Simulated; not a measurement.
# 1T-TiS2 monolayer in a perpendicular field

Wanted: the out-of-plane response of the 1T-TiS2 monolayer. A positive field points along +c.

Calculated with an electronic-structure code; plane-wave DFT, PBE-D3(BJ), built-in PAW, in the first sound run; inputs show where later runs differ.

Most raw output is cut from this account.

## (1) Set-up

The cell holds 3 atoms: 2 S and 1 Ti. Its edges and angles: a = 3.410 Å, b = 3.410 Å, c = 37.214 Å, α = 90.0°, β = 90.0°, γ = 120.0°. Vacuum lies along c.

## (2) Relaxation

The starting cell is a guess, so the in-plane lattice and the atoms are relaxed first, with the slab cut off from its images along the normal.

Contents of input.yaml:

```yaml
crystal:
  lattice:
    - [3.41, 0.0, 0.0]
    - [-1.705, 2.9531466269, 0.0]
    - [0.0, 0.0, 37.2138828937]
  atoms:
    - { symbol: S, position: [0.6666666667, 0.3333333333, 0.4581623489] }
    - { symbol: Ti, position: [0.0, 0.0, 0.5] }
    - { symbol: S, position: [0.3333333333, 0.6666666667, 0.5418376511] }
  periodic: [true, true, false]
kpoints:
  mp_grid: { grid: [12, 12, 1] }
hamiltonian:
  xc: pbe
  dispersion: d3bj
scf:
  occupations: { method: fermi_dirac, width: 0.05 }
  convergence: { dr2_threshold: 1.0e-09 }
relax:
  f_tol: 0.004
  max_steps: 90
  cell: {}
output:
  write_potential: true
  write_density: true
  volumetric_format: npy
```

The run is started by

```console
> dft run input.yaml --threads 2 --pin off --max-ram 3072MiB --backend cpu --events-out ev --progress --plain --runs-dir out
```

Run time: 44 s. Hardware: 2 threads of Arm Neoverse N1, shared host; peak memory 0.58 GiB; 87 s of CPU time.

Relaxation path:

```csv
step,energy less that of the first step (eV),largest force component (eV/Å),volume (Å³)
1,0.0000,1.5644,374.75
2,-0.1954,0.6449,376.26
3,-0.2363,0.0555,370.94
4,-0.2391,0.0240,367.44
5,-0.2394,0.0021,365.91
6*,-0.2393,0.0021,365.91
```

Relaxation steps marked * repeat the geometry before them on a plane-wave basis chosen anew for their cell, so energy and pressure can jump there.

Forces are held to the 12 operations that the run works with; a distortion that breaks them can't arise in this run.

| cell as run | before | after | change |
| --- | --- | --- | --- |
| a (Å) | 3.410 | 3.370 | -1.2 % |
| b (Å) | 3.410 | 3.370 | -1.2 % |

The atoms that moved most (Å, along periodic axes as changes of fractional coordinates times the final cell, across vacuum about the mean position):

| atom | dx | dy | dz | length |
| --- | --- | --- | --- | --- |
| S1 | 0.000 | 0.000 | 0.125 | 0.125 |
| S3 | 0.000 | 0.000 | -0.125 | 0.125 |

The relaxed structure:

```xyz
3
Lattice="3.3695 0.0000 0.0000 -1.6848 2.9181 0.0000 0.0000 0.0000 37.2139" Properties=species:S:1:pos:R:3
S     1.6848    0.9727   17.1753
Ti    0.0000    0.0000   18.6069
S     0.0000    1.9454   20.0386
```

This step gave:

- energy at zero smearing: -4308.5143 eV

The lattice constant a goes from 3.410 to 3.370 Å.

## (3) Atoms held, field 0, start network

A sawtooth potential applies the field, turning back in the middle of the vacuum. With the dipole correction the typed value is the field outside the slab. The induced dipole is small, so the SCF threshold is tight.

The cell differs from the one that the last finished run ended in (c 37.214 → 20.863 Å).

Contents of input.yaml:

```yaml
crystal:
  lattice:
    - [3.3695376782, 0.0, 0.0]
    - [-1.6847688391, 2.9181052283, 0.0]
    - [0.0, 0.0, 20.8633818992]
  atoms:
    - { symbol: S, position: [0.6666666667, 0.3333333333, 0.4313778103] }
    - { symbol: Ti, position: [0.0, 0.0, 0.5] }
    - { symbol: S, position: [0.3333333333, 0.6666666667, 0.5686221897] }
kpoints:
  mp_grid: { grid: [18, 18, 1] }
  band_path:
    path: [[0, 0, 0], [0.5, 0, 0], [0.33333333, 0.33333333, 0], [0, 0, 0]]
    npoints: 16
hamiltonian:
  xc: pbe
  dispersion: d3bj
scf:
  occupations: { method: fermi_dirac, width: 0.02585 }
  convergence: { dr2_threshold: 1.0e-10 }
efield:
  axis: 3
  dipole_correction: true
  ramp_position: 0.97
  ramp_width: 0.06
  amplitude: 0
output:
  dos: { projected: true, e_range: [-6, 5] }
  bader: true
  write_potential: true
  write_density: true
  volumetric_format: npy
  elf: true
```

The job ended after 38 s (2 threads; peak memory 0.47 GiB; 76 s of CPU time).

This step gave:

```yaml
energy_at_zero_smearing: -4308.5146 eV
work_function_upper_face: 5.742 eV
dipole_along_the_normal: -1.94e-6 e·Å
```

Running mean over a fixed 2.8 Å (it still follows the layers) of the planar mean; the ramp of the sawtooth is left out. Table of electron's electrostatic potential energy less the Fermi level by z:

z (Å), electron's electrostatic potential energy less the Fermi level (eV) and a bar from the least value:
```
     2.90       5.74 ##############################
     3.33       5.74 ##############################
     3.77       5.74 ##############################
     4.06       5.74 ##############################
     4.49       5.74 ##############################
     4.93       5.74 ##############################
     5.36       5.74 ##############################
     5.80       5.73 ##############################
     6.09       5.70 ##############################
     6.52       5.59 ##############################
     6.95       5.11 #############################
     7.39       3.72 #########################
     7.82       1.80 #####################
     8.26      -0.15 #################
     8.55      -1.42 ##############
     8.98      -3.63 #########
     9.42      -5.81 ####
     9.85      -7.05 #
    10.29      -7.35 
    10.58      -7.35 
    11.01      -7.05 #
    11.45      -5.81 ####
    11.88      -3.63 #########
    12.32      -1.42 ##############
    12.61      -0.15 #################
    13.04       1.80 #####################
    13.47       3.72 #########################
    13.91       5.11 #############################
    14.34       5.59 ##############################
    14.78       5.70 ##############################
    15.07       5.73 ##############################
    15.50       5.74 ##############################
    15.94       5.74 ##############################
    16.37       5.74 ##############################
    16.81       5.74 ##############################
    17.10       5.74 ##############################
    17.53       5.74 ##############################
    17.97       5.74 ##############################
```

The density of states has structure finer than the step of the table below, so its rows give means over 0.2 eV, whole bins alone (the curve runs from -6 to 2.02 eV). Peaks (eV: height): -4.13: 10.1, -3.79: 5.04, -2.80: 17.2, -2.66: 9.78, -1.97: 6.44, 1.58: 12.3, 1.91: 10.4.

Table of density of states by energy, zero at the Fermi level; means over each step:

energy (eV), density of states (states/eV a cell) and a bar:
```
     -5.6        0.0 
     -5.4        0.0 
     -5.2        0.9 ####
     -5.0        1.0 #####
     -4.8        1.1 #####
     -4.6        2.1 ##########
     -4.4        1.8 #########
     -4.2        5.7 ###########################
     -4.0        3.0 ##############
     -3.8        2.7 #############
     -3.6        0.8 ####
     -3.4        1.2 #####
     -3.2        3.2 ###############
     -3.0        3.8 ##################
     -2.8        6.3 ##############################
     -2.6        5.4 ##########################
     -2.4        2.2 ##########
     -2.2        1.8 #########
     -2.0        3.4 ################
     -1.8        2.4 ############
     -1.6        2.4 ###########
     -1.4        3.1 ###############
     -1.2        2.2 ##########
     -1.0        2.0 ##########
     -0.8        0.7 ###
     -0.6        0.4 ##
     -0.4        0.3 #
     -0.2        0.2 #
      0.0        0.3 ##
      0.2        1.3 ######
      0.4        1.6 ########
      0.6        2.9 ##############
      0.8        2.4 ###########
      1.0        1.5 #######
      1.2        1.7 ########
      1.4        3.1 ###############
      1.6        6.1 #############################
      1.8        5.1 ########################
```

Projected DOS per atom over height of the atomic layer and energy from the Fermi level. Layers: S Ti S from below.

Values in states/eV, 22 rows by 3 columns, each cell a mean:
```
0.36 4.35 0.36
0.51 3.98 0.51
0.18 1.19 0.18
0.24 2.19 0.24
0.16 1.24 0.16
0.08 0.34 0.08
0.09 0.07 0.09
0.22 0.15 0.22
0.92 0.21 0.92
1.21 0.36 1.21
1.17 0.35 1.17
0.84 0.36 0.84
1.37 1.47 1.37
1.70 1.47 1.70
0.84 0.64 0.84
0.51 0.38 0.51
1.64 0.78 1.64
1.05 0.66 1.05
0.51 0.41 0.51
0.33 0.30 0.33
0.01 0.01 0.01
0.00 0.00 0.00
```
Columns: height of the atomic layer (Å) from 9 to 11.9; rows upwards: energy from the Fermi level (eV) from -5.96 to 1.96.

The electronic bands at the labelled points (eV, zero at the Fermi level):

| point | band 9 | band 10 | band 11 | band 12 | band 13 | band 14 | band 15 | band 16 |
| --- | --- | --- | --- | --- | --- | --- | --- | --- |
| Γ | -2.72 | -1.51 | 0.10 | 0.10 | 0.49 | 0.49 | 1.06 | 3.69 |
| halfway | -2.94 | -2.58 | -1.16 | -1.11 | 0.37 | 1.55 | 1.76 | 2.98 |
| M | -2.92 | -2.72 | -1.97 | -1.33 | 0.02 | 1.58 | 2.00 | 3.68 |
| halfway | -2.99 | -2.84 | -2.39 | -2.06 | 0.75 | 1.65 | 1.84 | 3.14 |
| K | -4.09 | -2.71 | -2.46 | -2.46 | 1.24 | 1.67 | 1.67 | 3.30 |
| halfway | -3.29 | -2.46 | -2.05 | -1.12 | 0.81 | 1.32 | 1.90 | 2.88 |
| Γ | -2.72 | -1.51 | 0.10 | 0.10 | 0.49 | 0.49 | 1.06 | 3.69 |

Electrostatic potential energy in the ca plane at fractional y = 0.000, with atoms of Ti within 0.2 Å of it. With pseudopotentials it is smooth inside the atoms' cores, unlike the true potential.

Ten even steps from '0' (-31 eV) to '9' (4 eV), each cell a mean:
```
99999999999999999999861000268999999999999999
99999999999999999999874101578999999999999999
99999999999999999998887656788899999999999999
99999999999999999998778888877899999999999999
99999999999999999987778888877789999999999999
99999999999999999998777777877899999999999999
99999999999999999999876324688999999999999999
99999999999999999999872000378999999999999999
99999999999999999999860000168999999999999999
```
Columns run along c (16.0 Å, from fractional 0.08 to 0.85 of the cell; values clipped at the 3rd and 97th percentile), rows up along a (3.4 Å). Atoms in or near the plane, at fractional coordinates: Ti at (0.50, 0.00).

ELF in the ca plane at fractional y = 0.000, with atoms of Ti within 0.2 Å of it. It is the smooth field of the valence electrons, not physical close to the nuclei.

Ten even steps from '0' (0.00) to '9' (0.80), each cell a mean:
```
00000000000000000001114637411100000000000000
00000000000000000124432565235421000000000000
00000000000000002468874112488863100000000000
00000000000000013689997324899986310000000000
00000000000000014799998425899997410000000000
00000000000000013579986212699975210000000000
00000000000000001246752333357642000000000000
00000000000000000012213767312210000000000000
00000000000000000000005505400000000000000000
```
Columns run along c (16.0 Å, from fractional 0.08 to 0.85 of the cell), rows up along a (3.4 Å). Atoms in or near the plane, at fractional coordinates: Ti at (0.50, 0.00).

Valence density in the ca plane at fractional y = 0.000, with atoms of Ti within 0.2 Å of it. It is the smooth field of the valence electrons, not physical close to the nuclei.

Ten steps, logarithmic in the rise over the least value, from '0' (0.00 × 1e0 e/Å³) to '9' (9.76 × 1e0 e/Å³), each cell a mean:
```
00000000000000000001126898521100000000000000
00000000000000000011224676322110000000000000
00000000000000000012333333333210000000000000
00000000000000000123333222333321000000000000
00000000000000000123333222333321000000000000
00000000000000000123333222333210000000000000
00000000000000000012223454322210000000000000
00000000000000000001125787421100000000000000
00000000000000000001126999621100000000000000
```
Columns run along c (16.0 Å, from fractional 0.08 to 0.85 of the cell), rows up along a (3.4 Å). Atoms in or near the plane, at fractional coordinates: Ti at (0.50, 0.00).

The work function of the upper face is 5.74 eV.

## (4) Atoms held, field 0.1 V/Å

Edit input.yaml of step 3 so:

```diff
@@ -23,8 +23,6 @@
   dipole_correction: true
-  ramp_position: 0.97
-  ramp_width: 0.06
-  amplitude: 0
+  ramp_position: 0.9401
+  ramp_width: 0.1198
+  amplitude: 0.1
 output:
-  dos: { projected: true, e_range: [-6, 5] }
-  bader: true
   write_potential: true
@@ -32,2 +30 @@
   volumetric_format: npy
-  elf: true
```

Run time: 18 s. Hardware: 2 threads; peak memory 0.45 GiB.

The dipole is 0.0263 e·Å.

## (5) Atoms held, field -0.1 V/Å

Edit input.yaml of step 4 so:

```diff
@@ -25,3 +25,3 @@
   ramp_width: 0.1198
-  amplitude: 0.1
+  amplitude: -0.1
 output:
```

Elapsed: 18 s, on 2 threads; peak memory 0.45 GiB; 36 s of CPU time.

The dipole is -0.0263 e·Å.

## (6) Single point, field 0.2 V/Å

Edit input.yaml of step 5 so:

```diff
@@ -25,3 +25,3 @@
   ramp_width: 0.1198
-  amplitude: -0.1
+  amplitude: 0.2
 output:
```

Elapsed: 19 s, on 2 threads; peak memory 0.45 GiB.

The dipole is 0.0527 e·Å.

## (7) Single point, field -0.2 V/Å

Edit input.yaml of step 6 so:

```diff
@@ -25,3 +25,3 @@
   ramp_width: 0.1198
-  amplitude: 0.2
+  amplitude: -0.2
 output:
```

The job ended after 19 s (2 threads; peak memory 0.44 GiB).

The dipole is -0.0527 e·Å.

## (8) Atoms held, field 0.35 V/Å

Edit input.yaml of step 7 so:

```diff
@@ -23,6 +23,8 @@
   dipole_correction: true
-  ramp_position: 0.9401
-  ramp_width: 0.1198
-  amplitude: -0.2
+  ramp_position: 0.912
+  ramp_width: 0.176
+  amplitude: 0.35
 output:
+  dos: { projected: true, e_range: [-6, 5] }
+  bader: true
   write_potential: true
@@ -30 +32,2 @@
   volumetric_format: npy
+  elf: true
```

It took 41 s on 2 threads; peak memory 0.45 GiB; 81 s of CPU time.

The dipole is 0.0922 e·Å.

## (9) Response, atoms held

This step: plane-wave DFT, PBE-D3(BJ), built-in PAW; response to a field along the normal, atoms held.

The dipoles give the slope, and the difference of two potentials shows where the field is screened.

This step gave:

| Quantity | Value |
| --- | --- |
| equivalent conductor thickness p/(ε₀AE) | 4.845 Å |
| distance between the outer atoms | 2.863 Å |

Table of dipole of the cell by applied field:

```csv
applied field (V/Å),dipole of the cell (e·Å)
-0.200,-0.0527
-0.100,-0.0263
0.000,-1.9e-6
0.100,0.0263
0.200,0.0527
0.350,0.0922
```

Local field over the applied field, running mean. From the potentials at -0.1 and 0.1 V/Å; running mean over 2.5 Å. The local field over applied field by z:

```
z (Å)  local field over applied field
 4.06                           1.000
 4.35                           0.999
 4.78                           0.999
 5.07                           0.997
 5.51                           0.992
 5.80                           0.984
 6.09                           0.971
 6.52                           0.929
 6.81                           0.879
 7.10                           0.806
 7.53                           0.663
 7.82                           0.560
 8.26                           0.402
 8.55                           0.300
 8.84                           0.210
 9.27                           0.111
 9.56                          0.0724
 9.85                          0.0503
10.29                          0.0357
10.58                          0.0357
11.01                          0.0503
11.30                          0.0724
11.59                           0.111
12.03                           0.210
12.32                           0.300
12.61                           0.402
13.04                           0.560
13.33                           0.663
13.76                           0.806
14.05                           0.879
14.34                           0.929
14.78                           0.971
15.07                           0.984
15.36                           0.992
15.79                           0.997
16.08                           0.999
16.52                           0.999
16.81                           1.000
```

Electrons, planar mean, per unit field. Induced electron density against z:

z (Å), induced electron density (e/Å³ per V/Å) and a bar from the least value:
```
     4.06    0.00000 ###############
     4.35    0.00000 ###############
     4.78    0.00001 ###############
     5.07    0.00001 ###############
     5.51    0.00003 ###############
     5.80    0.00007 ###############
     6.09    0.00013 ################
     6.52    0.00034 ################
     6.81    0.00062 #################
     7.10    0.00109 ###################
     7.53    0.00234 #########################
     7.82    0.00338 #############################
     8.26    0.00370 ##############################
     8.55    0.00227 ########################
     8.84    0.00074 ##################
     9.27    0.00074 ##################
     9.56    0.00033 ################
     9.85   -0.00057 #############
    10.29   -0.00029 ##############
    10.58    0.00029 ################
    11.01    0.00057 #################
    11.30   -0.00033 ##############
    11.59   -0.00074 ############
    12.03   -0.00074 ############
    12.32   -0.00227 ######
    12.61   -0.00370 
    13.04   -0.00338 #
    13.33   -0.00234 #####
    13.76   -0.00109 ###########
    14.05   -0.00062 #############
    14.34   -0.00034 ##############
    14.78   -0.00013 ##############
    15.07   -0.00007 ###############
    15.36   -0.00003 ###############
    15.79   -0.00001 ###############
    16.08   -0.00001 ###############
    16.52    0.00000 ###############
    16.81    0.00000 ###############
```

By hand: between -0.1 and 0.1 V/Å the dipole changes by 0.05266 e·Å, a slope of 0.2633 e·Å²/V. A perfect conductor of thickness t has p = ε₀AEt, so t = 180.95 × 0.2633 / 9.833 = 4.85 Å (e/ε₀ = 180.95 V·Å, A in Å²).

The induced dipole is that of a conductor 4.85 Å thick.

## (10) Field on, atoms free, field 0.1 V/Å

This step: plane-wave DFT, PBE-D3(BJ), built-in PAW.

Now the atoms may follow the field. A weak field makes forces of meV/Å to tens of meV/Å, so the force tolerance is set well below the usual one.

input.yaml, the sections that differ from step 8:

```yaml
kpoints:
  mp_grid: { grid: [12, 12, 1] }
efield:
  axis: 3
  dipole_correction: true
  ramp_position: 0.9401
  ramp_width: 0.1198
  amplitude: 0.1
relax:
  f_tol: 0.001
  max_steps: 60
output:
  write_potential: true
  write_density: true
  volumetric_format: npy
# crystal, hamiltonian, scf: as in step 8
```

It took 16 s on 2 threads; peak memory 0.4 GiB.

No atom moved by 0.005 Å in the relaxation.

Numbers from this step:

* energy at zero smearing: -4308.5160 eV
* dipole along the normal: 0.02688 e·Å

The relaxation took 4 steps and lowered the energy by 2.9e-5 eV; the largest force on the free atoms ends at 3.6e-4 eV/Å.

The dipole is 0.0269 e·Å.

## (11) Field on, atoms free, field -0.1 V/Å

The opposite sign, again from the field-free geometry; the difference of the two cancels what relaxes without a field.

Edit input.yaml of step 10 so:

```diff
@@ -22,3 +22,3 @@
   ramp_width: 0.1198
-  amplitude: 0.1
+  amplitude: -0.1
 relax:
```

Elapsed: 16 s, on 2 threads; peak memory 0.4 GiB.

No atom moved by 0.005 Å in the relaxation.

Numbers from this step:

```yaml
dipole_along_the_normal: -0.02688 e·Å
```

The relaxation took 4 steps and lowered the energy by 2.9e-5 eV; the largest force on the free atoms ends at 3.6e-4 eV/Å.

The dipole is -0.0269 e·Å.

(Part 1 of 2 ends here.)

[Logs are printed without paths, hosts, clocks, repeated set-up lines and the standing remarks that a program may print on its own settings, such as how far it seeks lower states.]

[Hosts, paths, dates, database ids (printed as entryN), source tags and the programs' standing remarks are cut or masked in the printed files.]

[Maps of the electrostatic potential energy from the program leave out the sawtooth potential of an applied field or a dipole correction, so their vacuum need not be flat; planar profiles and work functions include it.]
